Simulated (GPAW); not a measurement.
Entries from a set of simulations; values are calculated unless marked as measured.

## Screening of a field by Bi2Te3 quintuple layer monolayer

The cell holds 5 atoms: 3 Te and 2 Bi. Cell: a = 4.422 Å, b = 4.422 Å, c = 25.561 Å, α = 90.0°, β = 90.0°, γ = 120.0°. Vacuum lies along c.

```yaml
method: GPAW, PAW setups; slab in vacuum (and 2 further levels or steps)
program: GPAW 26.7.0
settings_of_one_run: mode pw, cutoff 400 eV, PBE, k mesh (9, 9), fermi-dirac smearing, smearing width 0.05 eV, nbands 160, dipole on, probe 6.8 Å, vac 9 Å
cost: 10 runs, 56 min in all on 1 thread of Arm Neoverse V2, shared host (the runs of this entry)
notes: The layer’s cell and atoms come from the relaxation; spin-orbit coupling and temperature are left out.
work_function_both_faces_fermi_level_placed_in_the_gap_by_the_smearing: 4.91 eV
ionisation_energy_from_the_upper_face_highest_filled_level_on_the_mesh: 5.44 eV
electron_affinity_from_the_upper_face_lowest_empty_kohn_sham_level_on_the_mesh: 4.51 eV
dipole_along_the_normal: -6.5e-4 e Å, near the numerical noise
induced_dipole_per_field: 0.929 e Å per V/Å
out_of_plane_polarisability_per_area_alpha_eps_0_a: 9.92 Å
```

The field induces 0.929 e Å per V/Å, a polarisable thickness α/(ε0 A) of 9.92 Å beside 7.56 Å between the outermost nuclei. A perfect conductor would give the distance between its two image planes; a dielectric of thickness t gives t(1 - 1/ε). The levels nearest the Fermi level on the mesh lie 0.930 eV apart, so the slab is gapped there: the smearing puts the Fermi level inside the gap, and from either face the ionisation energy is the work function plus 0.53 eV. Both are Kohn-Sham levels on the mesh, and semilocal gaps are too small, so the affinity tends to come out too large and the ionisation energy too small.

[Logs are printed without paths, hosts, clocks, repeated set-up lines and the standing remarks that a program may print on its own settings, such as how far it seeks lower states.]

[Hosts, paths, dates, database ids (printed as entryN), source tags and the programs' standing remarks are cut or masked in the printed files.]
